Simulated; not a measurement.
# Dielectric response of Na2S (110) films, part 2 of 5

Aim: the electronic and static ε of antifluorite Na2S (110) from films of several thicknesses in a field.

Plane-wave DFT, PBE, built-in PAW (the session's first sound run).

So far, electron affinity, upper face (eV): step 2 (relaxing the slab, 12 atoms, units 4) 2.29.

## Step 4: Atoms held, 12 atoms, units 4, field -0.1 V/Å

The input, input.yaml:

```yaml
crystal:
  lattice:
    - [4.62447835, 0.0, 0.0]
    - [0.0, 6.54, 0.0]
    - [0.0, 0.0, 24.9367175234]
  atoms:
    - { symbol: S, position: [0.5, 0.5, 0.3642367846] }
    - { symbol: Na, position: [0.0, 0.7288072622, 0.3628628073] }
    - { symbol: Na, position: [0.0, 0.2711927378, 0.3628628073] }
    - { symbol: S, position: [0.0, 0.0, 0.4501662808] }
    - { symbol: Na, position: [0.5, 0.2506577642, 0.454140252] }
    - { symbol: Na, position: [0.5, 0.7493422358, 0.454140252] }
    - { symbol: S, position: [0.5, 0.5, 0.549833719] }
    - { symbol: Na, position: [0.0, 0.7506577646, 0.5458597483] }
    - { symbol: Na, position: [0.0, 0.2493422354, 0.5458597483] }
    - { symbol: S, position: [0.0, 0.0, 0.6357632156] }
    - { symbol: Na, position: [0.5, 0.2288072621, 0.6371371924] }
    - { symbol: Na, position: [0.5, 0.7711927379, 0.6371371924] }
kpoints:
  mp_grid: { grid: [6, 4, 1] }
hamiltonian:
  xc: pbe
scf:
  occupations: { method: fixed }
  convergence: { dr2_threshold: 1.0e-10 }
efield:
  axis: 3
  dipole_correction: true
  ramp_position: 0.9379
  ramp_width: 0.1242
  amplitude: -0.1
output:
  write_potential: true
  write_density: true
  volumetric_format: npy
```

On the command line:

```
dft run input.yaml --threads 4 --pin off --max-ram 8192MiB --backend cpu --events-out ev --progress --plain --runs-dir out
```

Numbers of over 12 decimals in the logs are rounded to 6 here.

What it wrote:

```text
[...]
Crystal: 12 atoms, lattice volume = 754.188 Å³
Basis set: ecut = 420 eV, 14745 PW (Γ)
Bands: 60, of which v1, the nominal top of the filled ones, is band 48 counted from 1 (47 counted from 0)
Symmetry: 4 space group operations
k-points: 12 of 24
[...]
k-point 0: bands = [... 44 lower, -2.1788, -2.1741, -2.0885, -2.0116, 0.2257, 0.8547, 1.8662, 1.9988, ... 8 higher]
  k-point 1: bands = [... 44 lower, -2.2114, -2.1209, -2.0552, -2.0374, 0.7045, 1.1259, 2.0028, 2.0960, ... 8 higher]
  k-point 2: bands = [... 44 lower, -2.2230, -2.1596, -2.0654, -2.0210, 1.3535, 1.6210, 1.8818, 2.1026, ... 8 higher]
  k-point 11: bands = [... 44 lower, -2.2461, -2.1542, -2.0987, -1.9840, 1.9397, 2.1739, 2.7712, 2.8229, ... 8 higher]
[key lines of the parts left out:]
SCF converged after 13 iterations
Free energy (F): -15511.127816 eV
Fermi energy:    -1.935014 eV
Dipole field:    D = -0.029828 V/Å  (p = -0.124320 e·Å, saw-weighted, corrected)
```

Run time: 16 s. Hardware: 4 threads of Arm Neoverse V1, shared host; peak memory 1.5 GiB; 64 s of CPU time.

The dipole is -0.124 e·Å, and the gap on the mesh 2.161 eV.

## Step 5: Response with the atoms held, 12 atoms, units 4

This step: plane-wave DFT, PBE, built-in PAW; response to a field along the normal, atoms held.

The two fields give this film's response with the atoms held: the electronic part.

This step gave:

```yaml
equivalent_conductor_thickness_p_eps_0ae: 7.437 Å
distance_between_the_outer_atoms: 6.840 Å
thickness: 9.249 Å
```

Local field over the applied field, running mean. From the potentials at -0.1 and 0.1 V/Å; running mean over 2.312 Å, taken twice. The local field over applied field by z:

```
z (Å)  local field over applied field
  4.5                           0.993
  5.0                           0.983
  5.5                           0.963
  6.0                           0.924
  6.5                           0.858
  7.0                           0.763
  7.5                           0.645
  8.0                           0.516
  8.5                           0.396
  9.0                           0.304
  9.5                           0.247
 10.0                           0.225
 10.5                           0.232
 11.0                           0.253
 11.5                           0.276
 12.0                           0.295
 12.5                           0.301
 13.0                           0.293
 13.5                           0.274
 14.0                           0.250
 14.5                           0.230
 15.0                           0.226
 15.5                           0.252
 16.0                           0.314
 16.5                           0.410
 17.0                           0.532
 17.5                           0.661
 18.0                           0.777
 18.5                           0.868
 19.0                           0.930
 19.5                           0.966
 20.0                           0.985
 20.5                           0.994
```

The induced electron density oscillates, so the rows of the table below give means over windows of 1.52 Å about each position, cut where the curve ends. Its maxima inside the range that stand out by 2 % of the span (Å: e/Å³ per V/Å): 7.9: 0.00252, 11.5: -1.4e-4, 13.0: 5.5e-4, 14.4: 6.6e-4. Its minima: 10.5: -6.6e-4, 11.9: -5.5e-4, 13.4: 1.4e-4, 17.0: -0.00252.

Electrons, planar mean, per unit field. Table of induced electron density by z; means over each step:

z (Å), induced electron density (e/Å³ per V/Å) and a bar from the least value:
```
     4.92    0.00006 ################
     6.44    0.00066 ####################
     7.96    0.00201 ##############################
     9.48    0.00024 #################
    11.00   -0.00041 ############
    12.52    0.00002 ###############
    14.04    0.00042 ##################
    15.56   -0.00033 #############
    17.08   -0.00203 
    18.60   -0.00058 ###########
    20.12   -0.00005 ###############
```

By hand: between -0.1 and 0.1 V/Å the dipole changes by 0.2486 e·Å, a slope of 1.243 e·Å²/V. A perfect conductor of thickness t has p = ε₀AEt, so t = 180.95 × 1.243 / 30.244 = 7.44 Å (e/ε₀ = 180.95 V·Å, A in Å²).

The induced dipole is that of a conductor 7.44 Å thick.

## Step 6: Field on, atoms free, 12 atoms, field 0.05 V/Å

This step: plane-wave DFT, PBE, built-in PAW.

Now the atoms may follow the field. A weak field makes forces of meV/Å to tens of meV/Å, so the force tolerance is set well below the usual one.

input.yaml: that of step 4 with these lines changed.

```diff
@@ -30,3 +30,6 @@
   ramp_width: 0.1242
-  amplitude: -0.1
+  amplitude: 0.05
+relax:
+  f_tol: 0.0006
+  max_steps: 70
 output:
```

What it wrote:

```text
[...]
Crystal: 12 atoms, lattice volume = 754.188 Å³
Basis set: ecut = 420 eV, 14745 PW (Γ), exchange–correlation on 64×90×360 points (8 copies of the dense FFT grid, shifted against one another)
Bands: 60, of which v1, the nominal top of the filled ones, is band 48 counted from 1 (47 counted from 0)
Symmetry: 4 space group operations
k-points: 12 of 24
[...]
SCF iter   1: F=—  HF=-15516.252817 eV  |F-HF|=—  |Δ(HF+E_count)|=         —  Δρ=2.53e-2  dr2=1.52e1  ethr=3.10e-3  p=0.081 e·Å  D=1.93e-2 V/Å  ΔV_dip=-0.48 eV  dr2_dipole=6.00e-4  V_vac-E_F(+/−)=9.26/8.68 eV  ⟨swp⟩=5.6  Hψ=2571  notcnv=0  defer=116
[...]
SCF iter  13: F=-15511.122904 eV  HF=-15511.122904 eV  |F-HF|=9.82e-11  |Δ(HF+E_count)|=   1.29e-9  Δρ=6.38e-8  dr2=2.33e-11  ethr=1.00e-12  p=0.062 e·Å  D=1.49e-2 V/Å  ΔV_dip=-0.37 eV  dr2_dipole=7.61e-18  V_vac-E_F(+/−)=4.85/4.16 eV  ⟨swp⟩=6.2  Hψ=3175  notcnv=0
SCF 1 converged in 13 iterations: F = -15511.122904 eV  dr2 = 2.33e-11
[...]
relax step   1: F+E_penalty+E_count = -15511.12290424 eV  Δ(F+E_penalty+E_count) = +0.000e0 eV  max|allowed force component| = 2.811e-2 eV/Å  Δτ_max = 0.0000 Å  (13 SCF iters, accepted)
[...]
SCF iter   8: F=-15511.123249 eV  HF=-15511.123249 eV  |F-HF|=1.58e-10  |Δ(HF+E_count)|=  9.51e-10  Δρ=3.41e-8  dr2=8.72e-12  ethr=1.00e-12  p=0.078 e·Å  D=1.88e-2 V/Å  ΔV_dip=-0.47 eV  dr2_dipole=6.29e-14  V_vac-E_F(+/−)=4.82/4.24 eV  ⟨swp⟩=6.0  Hψ=3114  notcnv=0
SCF 2 converged in 8 iterations: F = -15511.123249 eV  dr2 = 8.72e-12
[...]
relax step   2: F+E_penalty+E_count = -15511.12324866 eV  Δ(F+E_penalty+E_count) = -3.444e-4 eV  max|allowed force component| = 4.266e-3 eV/Å  Δτ_max = 0.0067 Å  (8 SCF iters, accepted)
SCF iter   1: F=—  HF=-15511.123256 eV  |F-HF|=—  |Δ(HF+E_count)|=         —  Δρ=1.43e-5  dr2=1.01e-5  ethr=2.94e-7  p=0.078 e·Å  D=1.88e-2 V/Å  ΔV_dip=-0.47 eV  dr2_dipole=4.81e-6  V_vac-E_F(+/−)=4.82/4.24 eV  ⟨swp⟩=2.2  Hψ=1083  notcnv=0  defer=120
[...]
SCF iter   7: F=-15511.123261 eV  HF=-15511.123261 eV  |F-HF|=1.00e-10  |Δ(HF+E_count)|=  3.69e-10  Δρ=3.93e-8  dr2=1.78e-11  ethr=1.00e-12  p=0.076 e·Å  D=1.83e-2 V/Å  ΔV_dip=-0.46 eV  dr2_dipole=1.67e-13  V_vac-E_F(+/−)=4.83/4.23 eV  ⟨swp⟩=6.0  Hψ=2778  notcnv=0
SCF 3 converged in 7 iterations: F = -15511.123261 eV  dr2 = 1.78e-11
relax step   3: F+E_penalty+E_count = -15511.12326100 eV  Δ(F+E_penalty+E_count) = -1.234e-5 eV  max|allowed force component| = 6.912e-4 eV/Å  Δτ_max = 0.0011 Å  (7 SCF iters, accepted)
SCF iter   1: F=—  HF=-15511.123261 eV  |F-HF|=—  |Δ(HF+E_count)|=         —  Δρ=1.92e-6  dr2=1.57e-7  ethr=2.16e-9  p=0.076 e·Å  D=1.83e-2 V/Å  ΔV_dip=-0.46 eV  dr2_dipole=1.33e-8  V_vac-E_F(+/−)=4.83/4.23 eV  ⟨swp⟩=2.0  Hψ=1096  notcnv=0  defer=77
[...]
SCF iter   5: F=-15511.123261 eV  HF=-15511.123261 eV  |F-HF|=8.73e-11  |Δ(HF+E_count)|=  3.57e-10  Δρ=6.10e-8  dr2=3.06e-11  ethr=1.00e-12  p=0.076 e·Å  D=1.83e-2 V/Å  ΔV_dip=-0.46 eV  dr2_dipole=5.59e-14  V_vac-E_F(+/−)=4.83/4.23 eV  ⟨swp⟩=6.0  Hψ=3088  notcnv=0
SCF 4 converged in 5 iterations: F = -15511.123261 eV  dr2 = 3.06e-11
relax step   4: F+E_penalty+E_count = -15511.12326129 eV  Δ(F+E_penalty+E_count) = -2.947e-7 eV  max|allowed force component| = 1.167e-4 eV/Å  Δτ_max = 0.0002 Å  (5 SCF iters, accepted)
NSCF: frozen V_eff on 12 k-points
the band table was solved once a step of the walk had ended and its energy, with any forces and stress, was formed, with the checks that follow a solve (4243 applications of the Hamiltonian). They found nothing against the state; the energy, forces and stress were not computed again (output.eigenvalues in the input reference)
[...]
SCF converged after 5 iterations
[...]
Free energy (F): -15511.123261 eV
[...]
Internal energy: -15511.123261 eV  (E = F + TS)
E sigma→0 (E₀):  -15511.123261 eV
Fermi energy:    -2.001700 eV
Dipole field:    D = 0.018330 V/Å  (p = 0.076399 e·Å, saw-weighted, corrected)
Work function:   not extracted (applied field tilts the vacuum); planar V_es + V_field profile in the machine report
[...]
--- Forces (eV/Å), atoms counted from 1 ---
  atom   1  S     -0.00000000     0.00000000    -0.00003495
  atom   2  Na     0.00000000     0.00004088     0.00001500
  atom   3  Na    -0.00000000    -0.00004088     0.00001500
  atom   4  S     -0.00000000    -0.00000000    -0.00008116
  atom   5  Na     0.00000000    -0.00001235     0.00004240
  atom   6  Na    -0.00000000     0.00001235     0.00004240
  atom   7  S      0.00000000    -0.00000000    -0.00011684
  atom   8  Na     0.00000000    -0.00000550     0.00002465
  atom   9  Na    -0.00000000     0.00000550     0.00002465
  atom  10  S     -0.00000000     0.00000000     0.00000121
  atom  11  Na     0.00000000    -0.00006798     0.00003281
  atom  12  Na    -0.00000000     0.00006798     0.00003281
  max |Σ_I F_I| component: 2.03e-6 eV/Å
--- Band table (eV; the first three rows and the last of 12) ---
  k-point 0: bands = [... 44 lower, -2.2238, -2.1167, -2.1133, -2.0747, 0.2476, 0.8465, 1.9365, 1.9956, ... 8 higher]
  k-point 1: bands = [... 44 lower, -2.1473, -2.1311, -2.1020, -2.0968, 0.7459, 1.0994, 2.0298, 2.1195, ... 8 higher]
  k-point 2: bands = [... 44 lower, -2.1774, -2.1354, -2.1266, -2.0864, 1.4676, 1.5358, 1.9644, 2.0339, ... 8 higher]
  k-point 11: bands = [... 44 lower, -2.1918, -2.1588, -2.0900, -2.0486, 2.0337, 2.0871, 2.8003, 2.8221, ... 8 higher]
--- Relaxed structure (4 steps of the walk, 4 accepted, 0 SCFs on fresh bases) ---
  F+E_penalty+E_count = -15511.12326129 eV   max|allowed force component| = 1.167e-4 eV/Å
  atoms:
    - { symbol: S, position: [0.5, 0.500000, 0.364005] }
    - { symbol: Na, position: [0, 0.728803, 0.363004] }
    - { symbol: Na, position: [0, 0.271197, 0.363004] }
    - { symbol: S, position: [0, 0, 0.450045] }
    - { symbol: Na, position: [0.5, 0.250719, 0.454172] }
    - { symbol: Na, position: [0.5, 0.749281, 0.454172] }
    - { symbol: S, position: [0.5, 0.500000, 0.549715] }
    - { symbol: Na, position: [0, 0.750595, 0.545889] }
    - { symbol: Na, position: [0, 0.249405, 0.545889] }
    - { symbol: S, position: [0, 0, 0.635537] }
    - { symbol: Na, position: [0.5, 0.228820, 0.637285] }
    - { symbol: Na, position: [0.5, 0.771180, 0.637285] }
```

Wall time 37 s (4 threads); peak memory 1.4 GiB.

The steps of the relaxation:

```
step  energy less that of the first step (eV)  largest force component (eV/Å)
   1                                   0.0000                          0.0281
   2                                  -0.0003                          0.0043
   3                                  -0.0004                          0.0007
   4                                  -0.0004                          0.0001
```

The run keeps the 4 symmetry operations that it works with, so distortions that break them were not tested.

Final coordinates:

```xyz
12
Lattice="4.6245 0.0000 0.0000 0.0000 6.5400 0.0000 0.0000 0.0000 24.9367" Properties=species:S:1:pos:R:3
S     2.3122    3.2700    9.0771
Na    0.0000    4.7664    9.0521
Na    0.0000    1.7736    9.0521
S     0.0000    0.0000   11.2226
Na    2.3122    1.6397   11.3256
Na    2.3122    4.9003   11.3256
S     2.3122    3.2700   13.7081
Na    0.0000    4.9089   13.6127
Na    0.0000    1.6311   13.6127
S     0.0000    0.0000   15.8482
Na    2.3122    1.4965   15.8918
Na    2.3122    5.0435   15.8918
```

This step gave:

- gap on the k-mesh: 2.249 eV
- dipole along the normal: 0.07640 e·Å

The relaxation took 4 steps and lowered the energy by 3.6e-4 eV; the largest force on the free atoms ends at 1.2e-4 eV/Å.

The dipole is 0.0764 e·Å, and the gap on the mesh 2.249 eV.

## Step 7: Field on, atoms free, 12 atoms, field -0.05 V/Å

The opposite sign, again from the field-free geometry; the difference of the two cancels what relaxes without a field.

input.yaml: that of step 6 with these lines changed.

```diff
@@ -30,3 +30,3 @@
   ramp_width: 0.1242
-  amplitude: 0.05
+  amplitude: -0.05
 relax:
```

What it wrote:

```text
[...]
Crystal: 12 atoms, lattice volume = 754.188 Å³
Basis set: ecut = 420 eV, 14745 PW (Γ), exchange–correlation on 64×90×360 points (8 copies of the dense FFT grid, shifted against one another)
Bands: 60, of which v1, the nominal top of the filled ones, is band 48 counted from 1 (47 counted from 0)
Symmetry: 4 space group operations
k-points: 12 of 24
[...]
- { symbol: S, position: [0, 0, 0.450285] }
    - { symbol: Na, position: [0.5, 0.250595, 0.454111] }
    - { symbol: Na, position: [0.5, 0.749405, 0.454111] }
    - { symbol: S, position: [0.5, 0.500000, 0.549955] }
    - { symbol: Na, position: [0, 0.750719, 0.545828] }
    - { symbol: Na, position: [0, 0.249281, 0.545828] }
    - { symbol: S, position: [0, 0, 0.635995] }
    - { symbol: Na, position: [0.5, 0.228803, 0.636996] }
    - { symbol: Na, position: [0.5, 0.771197, 0.636996] }
[key lines of the parts left out:]
SCF converged after 5 iterations
Free energy (F): -15511.123261 eV
Fermi energy:    -2.001700 eV
Dipole field:    D = -0.018330 V/Å  (p = -0.076399 e·Å, saw-weighted, corrected)
```

Run time: 37 s. Hardware: 4 threads; peak memory 1.4 GiB.

Step by step:

```
step  energy less that of the first step (eV)  largest force component (eV/Å)
   1                                   0.0000                          0.0281
   2                                  -0.0003                          0.0043
   3                                  -0.0004                          0.0007
   4                                  -0.0004                          0.0001
```

Forces are held to the 4 operations that the run works with; a distortion that breaks them can't arise in this run.

The relaxation took 4 steps and lowered the energy by 3.6e-4 eV; the largest force on the free atoms ends at 1.2e-4 eV/Å.

The dipole is -0.0764 e·Å, and the gap on the mesh 2.249 eV.

## Step 8: Response with the atoms relaxed, 12 atoms, units 4

This step: plane-wave DFT, PBE, built-in PAW; response to a field along the normal, atoms relaxed.

The two relaxed runs give the static response.

This step gave:

* equivalent conductor thickness p/(ε₀AE): 9.142 Å

Local field over the applied field, running mean. From the potentials at -0.05 and 0.05 V/Å; running mean over 2.312 Å, taken twice. The local field over applied field by z:

```
z (Å)  local field over applied field
  4.5                           0.993
  5.0                           0.984
  5.5                           0.960
  6.0                           0.903
  6.5                           0.822
  7.0                           0.688
  7.5                           0.519
  8.0                           0.353
  8.5                           0.203
  9.0                          0.0608
  9.5                          0.0599
 10.0                          0.0523
 10.5                          0.0933
 11.0                           0.149
 11.5                           0.189
 12.0                           0.181
 12.5                           0.202
 13.0                           0.179
 13.5                           0.188
 14.0                           0.141
 14.5                          0.0853
 15.0                          0.0527
 15.5                          0.0562
 16.0                          0.0756
 16.5                           0.221
 17.0                           0.375
 17.5                           0.538
 18.0                           0.711
 18.5                           0.831
 19.0                           0.913
 19.5                           0.964
 20.0                           0.985
 20.5                           0.994
```

The induced dipole is that of a conductor 9.14 Å thick.

(Continued in part 3 of 5.)

[Logs are printed without paths, hosts, clocks, repeated set-up lines and the standing remarks that a program may print on its own settings, such as how far it seeks lower states.]

[Hosts, paths, dates, database ids (printed as entryN), source tags and the programs' standing remarks are cut or masked in the printed files.]

[Maps of the electrostatic potential energy from the program leave out the sawtooth potential of an applied field or a dipole correction, so their vacuum need not be flat; planar profiles and work functions include it.]
